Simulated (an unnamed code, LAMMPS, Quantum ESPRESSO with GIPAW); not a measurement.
# What 39K, 17O and 73Ge NMR sees in a model germanate glass

The model is a germanate glass of 24 atoms, Ge7K2O15, relaxed by DFT.

```
Ge K O
1.0
     7.05551   -0.05026   -0.23823
    -0.05026    7.20522   -0.43379
    -0.23823   -0.43379    7.11133
Ge K O
7 2 15
Direct
  0.24383 0.38477 0.91345
  0.55583 0.53165 0.28523
  0.94283 0.10081 0.65560
  0.86560 0.25056 0.08245
  0.63616 0.37762 0.68155
  0.93971 0.70462 0.85819
  0.81857 0.87900 0.26154
  0.11632 0.54363 0.43133
  0.35924 0.06241 0.36223
  0.77848 0.42921 0.24417
  0.75099 0.60589 0.70278
  0.35346 0.53683 0.13436
  0.93125 0.71387 0.10578
  0.94969 0.94088 0.82607
  0.15290 0.58945 0.81439
  0.73181 0.05745 0.13389
  0.48226 0.33106 0.85642
  0.72740 0.17453 0.53696
  0.11837 0.26442 0.09874
  0.47329 0.43609 0.48378
  0.61543 0.77561 0.34027
  0.83980 0.30112 0.84996
  0.99936 0.93991 0.44140
  0.16018 0.22675 0.68795
```

Atoms are numbered through the whole cell, in this order.

```csv
atom,surroundings,further,mean bond (Å),bridge angle (°)
Ge1,Ge[5],next 5 Ge,1.873,129
Ge2,Ge[4],next 4 Ge,1.769,129
Ge3,Ge[5],next 5 Ge (an anion bridges three) (a shared edge),1.854,124
Ge4,Ge[4],next 5 Ge (an anion bridges three),1.762,127
Ge5,Ge[5],next 5 Ge (an anion bridges three) (a shared edge),1.841,125
Ge6,Ge[4],next 4 Ge,1.757,133
Ge7,Ge[4],next 4 Ge,1.761,124
K8,K[9],-,2.910,-
K9,K[7],-,2.905,-
O10,bridging Ge-O-Ge,near 1 K,1.770,136
O11,bridging Ge-O-Ge,near 1 K,1.787,131
O12,bridging Ge-O-Ge,near 1 K,1.827,136
O13,bridging Ge-O-Ge,near 1 K,1.763,128
O14,bridging Ge-O-Ge,-,1.761,145
O15,bridging Ge-O-Ge,near 1 K,1.787,128
O16,bridging Ge-O-Ge,near 1 K,1.760,125
O17,bridging Ge-O-Ge,-,1.780,137
O18,bridging Ge-O-Ge,near 1 K,1.822,109
O19,bridging Ge-O-Ge,near 2 K,1.852,119
O20,bridging Ge-O-Ge,near 2 K,1.814,122
O21,bridging Ge-O-Ge,near 1 K,1.780,123
O22,O on 3 (GeGeGe),-,1.910,-
O23,bridging Ge-O-Ge,near 2 K,1.816,119
O24,bridging Ge-O-Ge,near 2 K,1.836,124
```

Estimate the calculated NMR parameters of the sites listed (PBEsol; shieldings by GIPAW, field gradients by a separate PAW run).

σ_iso holds no macroscopic shape term. C_Q is for 39K, 17O and 73Ge.

```csv
atom,σ_iso (ppm),span (ppm),C_Q (MHz),η_Q
Ge1,1446,237,-16.08,0.51
Ge2,1320,165,-28.7,0.77
Ge3,1405,427,-37.2,0.83
Ge4,1327,98,29.5,0.09
Ge5,1429,378,-13.46,0.67
Ge6,1329,96,-22.0,0.30
Ge7,1296,125,-14.40,0.69
K8,1164.1,37.2,3.61,0.74
K9,1205.0,41.6,2.08,0.98
O10,136.8,68.6,-8.40,0.69
O11,127.8,151.8,-7.77,0.34
O12,84.2,115.4,-8.18,0.59
O13,157.2,56.9,-7.56,0.59
O14,155.7,96.1,-8.48,0.36
O15,124.6,85.9,-7.83,0.87
O16,136.3,47.5,7.55,0.97
O17,116.8,174.0,-8.34,0.55
O18,55.0,262.0,-6.24,0.73
O19,95.0,141.6,-8.00,0.71
O20,121.0,62.2,-6.92,0.62
O21,160.3,62.3,-7.40,0.75
O22,36.0,149.3,-5.50,0.89
O23,129.6,77.2,-6.37,0.65
O24,71.8,163.1,-7.13,0.70
```

Higher coordination shields Ge: the mean shift (read from the shieldings) drops by 109 ppm for each further neighbour. Over the 14 sites of class bridging Ge-O-Ge, σ_iso falls with the mean bond length, by 8.4 ppm for each 0.01 Å (correlation -0.80). A cell this small, quenched at 20 K/ps, samples local units but gives no reliable shares of them. Strain and the lack of motion tend to raise the couplings of tetrahedral and modifier sites above measured ones. In tests on four oxide crystals this set-up gave field gradients 4 to 9 % above those of a second PAW code at oxygen, and 6 % below at Al in corundum. The k mesh (2×2×2, shifted) is coarse and was not converged for this cell.

Measured cost of this study's runs, whether or not they are used above (PBEsol, K2Ge7O15, 24 atoms, k-mesh 2×2×2), on shared hosts:

| program | run | cutoff | hardware | wall time |
| --- | --- | --- | --- | --- |
| unnamed code | SCF and fields at the nuclei | 420 eV | 4 threads of Arm Neoverse V1 | 11 s |

Each time is that of one step. Some steps read the files of earlier runs, which need not all be listed here.

[Logs are printed without paths, hosts, clocks, repeated set-up lines and the standing remarks that a program may print on its own settings, such as how far it seeks lower states.]

[Hosts, paths, dates, database ids (printed as entryN), source tags and the programs' standing remarks are cut or masked in the printed files.]

[Where a shifted k mesh is named, it is that of the shielding runs; field gradients and relaxations by the unnamed code can have run on the unshifted mesh.]

[This study's Quantum ESPRESSO runs used a patched development version (8.0dev).]
